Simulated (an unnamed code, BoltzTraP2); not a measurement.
## Strain and the band edges of ZnH2 (invented, CdI2 type)

Wanted: volume and shear deformation potentials of ZnH2 (invented, CdI2 type), with elastic constants from the same runs. The cell was relaxed beforehand at this level; its volume lies 34.4 % under that of the starting entry.

Main program and level: unnamed code; DFT PBEsol, scalar-relativistic, plane waves, PAW.

### Step 1. The starting structure

Symmetry: P-3m1, No. 164, trigonal system. Conventional cell: a = 2.737 Å, b = 2.737 Å, c = 4.313 Å, α = 90.00°, β = 90.00°, γ = 120.00°. Zn has 6 H at 1.86 Å nearest. H has 3 Zn at 1.86 Å nearest. Farther neighbours are not listed.

### Step 2. Tighter thresholds

The runs that follow take small differences, which need a base closer to rest than an ordinary relaxation gives.

input.yaml

```yaml
crystal:
  lattice:
    - [2.7371842898, 2.611e-07, 0.0]
    - [-1.368592371, 2.3704709992, 0.0]
    - [0.0, 0.0, 4.3131784824]
  atoms:
    - { symbol: Zn, position: [0.0, 0.0, 0.0] }
    - { symbol: H, position: [0.3333333333, 0.6666666667, 0.2281445246] }
    - { symbol: H, position: [0.6666666667, 0.3333333333, 0.7718554754] }
kpoints:
  mp_grid: { grid: [12, 12, 6] }
hamiltonian:
  xc: pbesol
scf:
  occupations: { method: fixed }
output:
  forces: true
  stress: true
  eigenvalues: true
relax:
  adjacent_minimum: "off"
  f_tol: 0.001
  max_steps: 60
  cell: { stress_tol: 0.01 }
```

Command:

```console
> dft run input.yaml --threads 2 --pin off --max-ram 5120MiB --backend cpu --events-out ev --progress --plain --runs-dir out
```

Numbers of over 12 decimals in the logs are rounded to 6 here.

Log:

```text
Engine: dft, aarch64-unknown-linux-gnu
Pseudopotentials: kind: paw
Pseudopotential: Zn, paw, valence charge 12, recommended cutoff 420 eV (normal), Zn.paw
Pseudopotential: H, paw, valence charge 1, recommended cutoff 420 eV (normal), H.paw
Functional definition: PBEsol
  exchange = pbesol_x
  correlation = pbesol_c
Crystal: 3 atoms, lattice volume = 27.986 Å³
[...]
F+E_penalty+E_count = -3311.40401552 eV   max|allowed force component| = 6.359e-5 eV/Å   (the final SCF, on the basis selected at the relaxed cell)
  cell:  # Å, volume = 27.9666 Å³
    - [2.737101, 2.610809574004554e-7, 0]
    - [-1.368551, 2.370399, 0]
    - [0, 0, 4.310497]
  atoms:
    - { symbol: Zn, position: [0, 0, 0] }
    - { symbol: H, position: [0.333333, 0.666667, 0.228282] }
    - { symbol: H, position: [0.666667, 0.333333, 0.771718] }
[key lines of the parts left out:]
SCF converged after 5 iterations
Free energy (F): -3311.404016 eV
Fermi energy:    4.307065 eV
P = ⅓ Tr σ = 0.0006 GPa (0.006 kbar)
```

The job ended after 4.8 s (2 threads of Arm Neoverse V1, shared host; peak memory 0.32 GiB).

Little changed from the start: no atom moved by 0.005 Å and no cell edge by 0.1 %.

Numbers from this step:

| Property | Result |
| --- | --- |
| free energy | -3311.4040 eV |
| pressure | 5.62e-4 GPa |
| energy per atom | -1103.8013 eV |
| volume per atom | 9.322 Å³ |
| VBM k | 0.25, 0.25, 0 |
| CBM k | 0.3333, 0.3333, 0 |
| gap on the ground-state mesh | 1.794 eV |
| direct gap on the ground-state mesh | 3.201 eV |

### Step 3. Effective masses

The curvature is taken from levels at small steps around each extremum, in 13 directions and at two step lengths.

input.yaml

```yaml
crystal:
  lattice:
    - [2.7371010642, 2.611e-07, 0.0]
    - [-1.3685507582, 2.3703989238, 0.0]
    - [0.0, 0.0, 4.3104968527]
  atoms:
    - { symbol: Zn, position: [0.0, 0.0, 0.0] }
    - { symbol: H, position: [0.3333333333, 0.6666666667, 0.2282822083] }
    - { symbol: H, position: [0.6666666667, 0.3333333333, 0.7717177917] }
kpoints:
  mp_grid: { grid: [12, 12, 6] }
hamiltonian:
  xc: pbesol
scf:
  occupations: { method: gaussian, width: 0.01 }
  n_extra_bands: 9
output:
  eigenvalues: true
  eigenstates:
    kpoints:
      - [0.333333333, 0.333333333, 0.0]
      - [0.336818319, 0.33159084, 0.0]
      - [0.333333334, 0.336351419, 0.0]
      - [0.333333333, 0.333333333, 0.005488295]
      - [0.33579759, 0.334235314, 0.0]
      - [0.33579759, 0.329967096, 0.0]
      - [0.33579759, 0.332101205, 0.003880811]
      - [0.33579759, 0.332101205, -0.003880811]
      [... 151 more points cut here ...]
checkpoint:
  read: start.run
  write: ck
  compress: false
  write_wavefunctions: false
  write_every: 100000
```

Log:

```text
Warning: checkpoint.read: basis.xc_grid differs: saved 2, current 1 (points along each axis for each point of the dense box; where the key is left out runs that use forces, runs that use the stress, dielectric runs by a finite field, finite-displacement phonons, runs of phonons.displacement_patterns under a GGA or a meta-GGA, phonons by method: dfpt, dielectric runs by the response, runs on support functions, runs on [...]
[...]
--- Band table (eV; the first three rows and the last of 100) ---
  k-point 0: bands = [... 3 lower, -2.3056, -1.8510, -1.8510, 0.9857, 8.2984, 18.0715, 19.3764, 21.9236, ... 5 higher]
  k-point 1: bands = [... 3 lower, -2.3013, -1.8517, -1.8517, 0.4636, 9.2553, 17.9746, 19.1418, 22.0213, ... 5 higher]
  k-point 2: bands = [... 3 lower, -2.1897, -1.8529, -1.8529, -0.4834, 11.5142, 16.8209, 19.0859, 22.2357, ... 5 higher]
  k-point 99: bands = [... 3 lower, -2.2442, -1.8920, 2.9850, 2.9850, 6.8107, 9.8338, 9.8338, 10.0714, ... 5 higher]
[key lines of the parts left out:]
SCF converged after 2 iterations
Free energy (F): -3311.404040 eV
Fermi energy:    5.203846 eV
```

It took 2.3 s on 2 threads; peak memory 0.3 GiB.

Numbers from this step:

```
gap                             : 1.747 eV
least direct gap at the extrema : 3.192 eV
```

Principal masses from central differences at 0.008 and 0.03 1/Å; none where several bands meet, where no mass tensor could be fitted or where the gap at the point is too small for a parabola. Band extrema:

| band | point | k1 | k2 | k3 | valleys in the zone | degeneracy | E - E_VBM (eV) | direct gap there (eV) | m1 (m_e) | m2 (m_e) | m3 (m_e) | DOS mass of one valley (m_e) | conductivity mass (m_e) | non-parabolicity (1/eV) |
| --- | --- | --- | --- | --- | --- | --- | --- | --- | --- | --- | --- | --- | --- | --- |
| conduction | K | 0.3333 | 0.3333 | 0 | 2 | 1 | 1.747 | 3.398 | 0.217 | 0.217 | 1.59 | 0.421 | 0.304 | - |
| conduction | (0,0.44,-0.42) | 0 | 0.4395 | -0.4192 | 6 | 1 | 2.311 | 3.192 | 0.135 | 0.801 | 1.11 | 0.494 | 0.314 | - |
| valence | Γ-K 0.71 | 0.2363 | 0.2363 | 0 | 6 | 1 | 0 | 3.984 | 0.319 | 0.577 | 1.2 | 0.604 | 0.526 | - |

The refined gap is 1.747 eV, 47 meV under the value on the ground-state mesh, which misses an extremum.

### Step 4. Strained cell: uniform, +0.5 %

Uniform scaling of the cell gives the volume potentials and the stiffness against it.

The cell differs from the one that the last finished run ended in (a 2.737 → 2.751 Å, b 2.737 → 2.751 Å, c 4.310 → 4.332 Å).

input.yaml

```yaml
crystal:
  lattice:
    - [2.7507865696, 2.624e-07, 0.0]
    - [-1.375393512, 2.3822509184, 0.0]
    - [0.0, 0.0, 4.332049337]
  atoms:
    - { symbol: Zn, position: [0.0, 0.0, 0.0] }
    - { symbol: H, position: [0.3333333333, 0.6666666667, 0.2282822083] }
    - { symbol: H, position: [0.6666666667, 0.3333333333, 0.7717177917] }
kpoints:
  mp_grid: { grid: [9, 9, 6] }
hamiltonian:
  xc: pbesol
scf:
  occupations: { method: gaussian, width: 0.01 }
  n_extra_bands: 6
output:
  forces: true
  stress: true
  eigenvalues: true
  eigenstates:
    kpoints:
      - [0.333333333, 0.333333333, 0.0]
      - [-0.439538845, 0.439538845, 0.419239198]
      - [0.0, -0.439538845, 0.419239198]
      - [-0.439538845, 0.0, -0.419239198]
      - [-0.472601605, 0.236300802, 0.0]
      - [-0.236300802, -0.236300802, 0.0]
      - [-0.236300802, 0.472601605, 0.0]
  write_potential: true
  volumetric_format: npy
relax:
  adjacent_minimum: "off"
  f_tol: 0.002
  max_steps: 30
```

Log:

```text
[...]
k-point 61: bands = [... 3 lower, -2.3656, -2.0262, 2.8144, 2.8144, 6.5851, 9.7097, 9.7097, 9.9178, ... 2 higher]
--- Relaxed structure (3 steps of the walk, 3 accepted, 0 SCFs on fresh bases) ---
  F+E_penalty+E_count = -3311.40320714 eV   max|allowed force component| = 2.330e-5 eV/Å
  atoms:
    - { symbol: Zn, position: [0, 0, 0.0] }
    - { symbol: H, position: [0.333333, 0.666667, 0.225647] }
    - { symbol: H, position: [0.666667, 0.333333, 0.774353] }
[key lines of the parts left out:]
SCF converged after 4 iterations
Free energy (F): -3311.403207 eV
Fermi energy:    5.023218 eV
P = ⅓ Tr σ = -0.6106 GPa (-6.106 kbar)
```

Elapsed: 2.7 s, on 2 threads; peak memory 0.29 GiB.

Relaxation path:

| step | energy less that of the first step (eV) | largest force component (eV/Å) |
| --- | --- | --- |
| 1 | 0.0000 | 0.0539 |
| 2 | -0.0006 | 0.0058 |
| 3 | -0.0006 | 0.0000 |

Forces are held to the 12 operations that the run works with; a distortion that breaks them can't arise in this run.

The atoms that moved most (Å):

| atom | dx | dy | dz | length |
| --- | --- | --- | --- | --- |
| H2 | 0.000 | 0.000 | -0.011 | 0.011 |
| H3 | 0.000 | 0.000 | 0.011 | 0.011 |

Final coordinates:

```cif
data_structure
_symmetry_space_group_name_H-M 'P 1'
_symmetry_Int_Tables_number 1
_cell_length_a 2.7508
_cell_length_b 2.7508
_cell_length_c 4.3320
_cell_angle_alpha 90.000
_cell_angle_beta 90.000
_cell_angle_gamma 120.000
_cell_volume 28.39
loop_
_atom_site_label
_atom_site_type_symbol
_atom_site_fract_x
_atom_site_fract_y
_atom_site_fract_z
_atom_site_occupancy
Zn1 Zn 0.00000 0.00000 0.00000 1
H2 H 0.33333 0.66667 0.22565 1
H3 H 0.66667 0.33333 0.77435 1
```

From the run's Fermi level; bands 1 to 7 are filled. Levels at the listed points:

| k1 | k2 | k3 | band 5 (eV) | band 6 (eV) | band 7 (eV) | band 8 (eV) | band 9 (eV) | band 10 (eV) |
| --- | --- | --- | --- | --- | --- | --- | --- | --- |
| 0.3333 | 0.3333 | 0 | -7.084 | -2.479 | -2.479 | 0.8793 | 6.65 | 6.65 |
| -0.4395 | 0.4395 | 0.4192 | -6.781 | -5.568 | -1.713 | 1.498 | 3.472 | 10.42 |
| 0 | -0.4395 | 0.4192 | -6.781 | -5.568 | -1.713 | 1.498 | 3.472 | 10.42 |
| -0.4395 | 0 | -0.4192 | -6.781 | -5.568 | -1.713 | 1.498 | 3.472 | 10.42 |
| -0.4726 | 0.2363 | 0 | -7.068 | -5.621 | -0.8348 | 3.097 | 4.684 | 6.693 |
| -0.2363 | -0.2363 | 0 | -7.068 | -5.621 | -0.8348 | 3.097 | 4.684 | 6.693 |
| -0.2363 | 0.4726 | 0 | -7.068 | -5.621 | -0.8348 | 3.097 | 4.684 | 6.693 |

The pressure is -0.61 GPa.

### Step 5. Strained cell: uniform, -0.5 %

The same strain reversed: the difference of the two runs gives the linear term.

The cell differs from the one that the last finished run ended in (a 2.751 → 2.723 Å, b 2.751 → 2.723 Å, c 4.332 → 4.289 Å).

Changes to input.yaml since step 4:

```diff
@@ -2,5 +2,5 @@
   lattice:
-    - [2.7507865696, 2.624e-07, 0.0]
-    - [-1.375393512, 2.3822509184, 0.0]
-    - [0.0, 0.0, 4.332049337]
+    - [2.7234155589, 2.598e-07, 0.0]
+    - [-1.3617080044, 2.3585469292, 0.0]
+    - [0.0, 0.0, 4.2889443685]
   atoms:
```

Log:

```text
[...]
Crystal: 3 atoms, lattice volume = 27.549 Å³
Basis set: ecut = 420 eV, 537 PW (Γ), exchange–correlation on 40×40×60 points (8 copies of the dense FFT grid, shifted against one another)
Bands: 13, of which v1, the nominal top of the filled ones, is band 7 counted from 1 (6 counted from 0)
Symmetry: 12 space group operations
[...]
k-point 61: bands = [... 3 lower, -2.1206, -1.7555, 3.1589, 3.1589, 7.0410, 9.9618, 9.9618, 10.2280, ... 2 higher]
--- Relaxed structure (4 steps of the walk, 4 accepted, 0 SCFs on fresh bases) ---
  F+E_penalty+E_count = -3311.40316455 eV   max|allowed force component| = 1.930e-5 eV/Å
  atoms:
    - { symbol: Zn, position: [0, 0, 0.0] }
    - { symbol: H, position: [0.333333, 0.666667, 0.230873] }
    - { symbol: H, position: [0.666667, 0.333333, 0.769127] }
[key lines of the parts left out:]
SCF converged after 3 iterations
Free energy (F): -3311.403165 eV
Fermi energy:    5.385979 eV
P = ⅓ Tr σ = 0.6529 GPa (6.529 kbar)
```

The job ended after 3.2 s (2 threads; peak memory 0.29 GiB).

Step by step:

| step | energy less that of the first step (eV) | largest force component (eV/Å) |
| --- | --- | --- |
| 1 | 0.0000 | 0.0545 |
| 2 | -0.0006 | 0.0022 |
| 3 | -0.0006 | 0.0022 |
| 4 | -0.0006 | 0.0000 |

Forces are held to the 12 operations that the run works with; a distortion that breaks them can't arise in this run.

The atoms that moved most (Å):

| atom | dx | dy | dz | length |
| --- | --- | --- | --- | --- |
| H3 | 0.000 | 0.000 | -0.011 | 0.011 |
| H2 | 0.000 | 0.000 | 0.011 | 0.011 |

Final coordinates:

```
Zn H
1.0
     2.72342    0.00000    0.00000
    -1.36171    2.35855    0.00000
     0.00000    0.00000    4.28894
Zn H
1 2
Direct
  0.00000 0.00000 0.00000
  0.33333 0.66667 0.23087
  0.66667 0.33333 0.76913
```

From the run's Fermi level; bands 1 to 7 are filled. Levels at the listed points:

| k1 | k2 | k3 | band 5 (eV) | band 6 (eV) | band 7 (eV) | band 8 (eV) | band 9 (eV) | band 10 (eV) |
| --- | --- | --- | --- | --- | --- | --- | --- | --- |
| 0.3333 | 0.3333 | 0 | -7.179 | -2.522 | -2.522 | 0.9162 | 6.628 | 6.628 |
| -0.4395 | 0.4395 | 0.4192 | -6.861 | -5.666 | -1.75 | 1.425 | 3.382 | 10.61 |
| 0 | -0.4395 | 0.4192 | -6.861 | -5.666 | -1.75 | 1.425 | 3.382 | 10.61 |
| -0.4395 | 0 | -0.4192 | -6.861 | -5.666 | -1.75 | 1.425 | 3.382 | 10.61 |
| -0.4726 | 0.2363 | 0 | -7.169 | -5.713 | -0.863 | 3.173 | 4.687 | 6.567 |
| -0.2363 | -0.2363 | 0 | -7.169 | -5.713 | -0.863 | 3.173 | 4.687 | 6.567 |
| -0.2363 | 0.4726 | 0 | -7.169 | -5.713 | -0.863 | 3.173 | 4.687 | 6.567 |

The pressure is 0.65 GPa.

### Step 6. Strained cell: along x, +0.5 %

A stretch along x gives the potentials and stresses for that axis.

The cell differs from the one that the last finished run ended in (a 2.723 → 2.751 Å, b 2.723 → 2.741 Å, c 4.289 → 4.310 Å).

Changes to input.yaml since step 5:

```diff
@@ -2,5 +2,5 @@
   lattice:
-    - [2.7234155589, 2.598e-07, 0.0]
-    - [-1.3617080044, 2.3585469292, 0.0]
-    - [0.0, 0.0, 4.2889443685]
+    - [2.7507865696, 2.611e-07, 0.0]
+    - [-1.375393512, 2.3703989238, 0.0]
+    - [0.0, 0.0, 4.3104968527]
   atoms:
```

Log:

```text
[...]
k-point 139: bands = [... 3 lower, -2.1217, -1.8901, -0.5516, 3.0823, 9.0770, 9.2564, 12.4154, 14.0404, ... 2 higher]
--- Relaxed structure (3 steps of the walk, 3 accepted, 0 SCFs on fresh bases) ---
  F+E_penalty+E_count = -3311.40375934 eV   max|allowed force component| = 1.364e-3 eV/Å
  atoms:
    - { symbol: Zn, position: [0.0, 0.0, 0.0] }
    - { symbol: H, position: [0.333183, 0.666366, 0.227431] }
    - { symbol: H, position: [0.666817, 0.333634, 0.772569] }
[key lines of the parts left out:]
SCF converged after 2 iterations
Free energy (F): -3311.403759 eV
Fermi energy:    5.142079 eV
P = ⅓ Tr σ = -0.2841 GPa (-2.841 kbar)
```

Run time: 5.2 s. Hardware: 2 threads; peak memory 0.34 GiB.

No atom moved by 0.005 Å in the relaxation.

From the run's Fermi level; bands 1 to 7 are filled. Levels at the listed points:

| k1 | k2 | k3 | band 5 (eV) | band 6 (eV) | band 7 (eV) | band 8 (eV) | band 9 (eV) | band 10 (eV) |
| --- | --- | --- | --- | --- | --- | --- | --- | --- |
| 0.3333 | 0.3333 | 0 | -7.112 | -2.501 | -2.496 | 0.8779 | 6.646 | 6.663 |
| -0.4395 | 0.4395 | 0.4192 | -6.806 | -5.605 | -1.746 | 1.455 | 3.422 | 10.51 |
| 0 | -0.4395 | 0.4192 | -6.804 | -5.578 | -1.688 | 1.499 | 3.47 | 10.36 |
| -0.4395 | 0 | -0.4192 | -6.806 | -5.605 | -1.746 | 1.455 | 3.422 | 10.51 |
| -0.4726 | 0.2363 | 0 | -7.1 | -5.662 | -0.8598 | 3.118 | 4.679 | 6.653 |
| -0.2363 | -0.2363 | 0 | -7.097 | -5.647 | -0.8341 | 3.1 | 4.693 | 6.673 |
| -0.2363 | 0.4726 | 0 | -7.097 | -5.647 | -0.8341 | 3.1 | 4.693 | 6.673 |

### Step 7. Strained cell: along x, -0.5 %

The same strain reversed: the difference of the two runs gives the linear term.

The cell differs from the one that the last finished run ended in (a 2.751 → 2.723 Å, b 2.741 → 2.734 Å, γ 120.1 → 119.9°).

Changes to input.yaml since step 6:

```diff
@@ -2,4 +2,4 @@
   lattice:
-    - [2.7507865696, 2.611e-07, 0.0]
-    - [-1.375393512, 2.3703989238, 0.0]
+    - [2.7234155589, 2.611e-07, 0.0]
+    - [-1.3617080044, 2.3703989238, 0.0]
     - [0.0, 0.0, 4.3104968527]
```

Log:

```text
[...]
Crystal: 3 atoms, lattice volume = 27.827 Å³
Basis set: ecut = 420 eV, 537 PW (Γ), exchange–correlation on 40×40×60 points (8 copies of the dense FFT grid, shifted against one another)
Bands: 13, of which v1, the nominal top of the filled ones, is band 7 counted from 1 (6 counted from 0)
Symmetry: 4 space group operations
[...]
k-point 139: bands = [... 3 lower, -2.0383, -1.8020, -0.4464, 3.2009, 9.2457, 9.4182, 12.5177, 14.1909, ... 2 higher]
--- Relaxed structure (3 steps of the walk, 3 accepted, 0 SCFs on fresh bases) ---
  F+E_penalty+E_count = -3311.40372958 eV   max|allowed force component| = 1.142e-3 eV/Å
  atoms:
    - { symbol: Zn, position: [0, 0, 0.0] }
    - { symbol: H, position: [0.333482, 0.666964, 0.229042] }
    - { symbol: H, position: [0.666518, 0.333036, 0.770958] }
[key lines of the parts left out:]
SCF converged after 2 iterations
Free energy (F): -3311.403730 eV
Fermi energy:    5.278495 eV
P = ⅓ Tr σ = 0.3035 GPa (3.035 kbar)
```

Wall time 5 s (2 threads); peak memory 0.33 GiB.

No atom moved by 0.005 Å in the relaxation.

From the run's Fermi level; bands 1 to 7 are filled. Levels at the listed points:

| k1 | k2 | k3 | band 5 (eV) | band 6 (eV) | band 7 (eV) | band 8 (eV) | band 9 (eV) | band 10 (eV) |
| --- | --- | --- | --- | --- | --- | --- | --- | --- |
| 0.3333 | 0.3333 | 0 | -7.164 | -2.519 | -2.515 | 0.9046 | 6.6 | 6.616 |
| -0.4395 | 0.4395 | 0.4192 | -6.849 | -5.643 | -1.73 | 1.455 | 3.419 | 10.5 |
| 0 | -0.4395 | 0.4192 | -6.852 | -5.671 | -1.789 | 1.41 | 3.37 | 10.65 |
| -0.4395 | 0 | -0.4192 | -6.849 | -5.643 | -1.73 | 1.455 | 3.419 | 10.5 |
| -0.4726 | 0.2363 | 0 | -7.15 | -5.686 | -0.8524 | 3.138 | 4.677 | 6.594 |
| -0.2363 | -0.2363 | 0 | -7.153 | -5.7 | -0.879 | 3.156 | 4.665 | 6.574 |
| -0.2363 | 0.4726 | 0 | -7.153 | -5.7 | -0.879 | 3.156 | 4.665 | 6.574 |

### Step 8. Strained cell: along z, +0.5 %

A stretch along z gives the potentials and stresses for that axis.

The cell differs from the one that the last finished run ended in (a 2.723 → 2.737 Å, c 4.310 → 4.332 Å; other edges change by under 0.2 %).

Changes to input.yaml since step 7:

```diff
@@ -2,5 +2,5 @@
   lattice:
-    - [2.7234155589, 2.611e-07, 0.0]
-    - [-1.3617080044, 2.3703989238, 0.0]
-    - [0.0, 0.0, 4.3104968527]
+    - [2.7371010642, 2.611e-07, 0.0]
+    - [-1.3685507582, 2.3703989238, 0.0]
+    - [0.0, 0.0, 4.332049337]
   atoms:
```

Log:

```text
[...]
Crystal: 3 atoms, lattice volume = 28.106 Å³
Basis set: ecut = 420 eV, 549 PW (Γ), exchange–correlation on 40×40×60 points (8 copies of the dense FFT grid, shifted against one another)
Bands: 13, of which v1, the nominal top of the filled ones, is band 7 counted from 1 (6 counted from 0)
Symmetry: 12 space group operations
[...]
k-point 61: bands = [... 3 lower, -2.2932, -1.9422, 2.9307, 2.9307, 6.7502, 9.8059, 9.8059, 10.0480, ... 2 higher]
--- Relaxed structure (3 steps of the walk, 3 accepted, 0 SCFs on fresh bases) ---
  F+E_penalty+E_count = -3311.40399247 eV   max|allowed force component| = 1.897e-3 eV/Å
  atoms:
    - { symbol: Zn, position: [0, 0, 1.3347981836683676e-19] }
    - { symbol: H, position: [0.333333, 0.666667, 0.227038] }
    - { symbol: H, position: [0.666667, 0.333333, 0.772962] }
[key lines of the parts left out:]
SCF converged after 2 iterations
Free energy (F): -3311.403992 eV
Fermi energy:    5.152885 eV
P = ⅓ Tr σ = -0.0035 GPa (-0.035 kbar)
```

The job ended after 2.6 s (2 threads; peak memory 0.3 GiB).

(Continued in part 2 of 2.)

[Launcher and loader lines and one remark on files are left out of these logs.]

[Logs are printed without paths, hosts, clocks, repeated set-up lines and the standing remarks that a program may print on its own settings, such as how far it seeks lower states.]

[Hosts, paths, dates, database ids (printed as entryN), source tags and the programs' standing remarks are cut or masked in the printed files.]
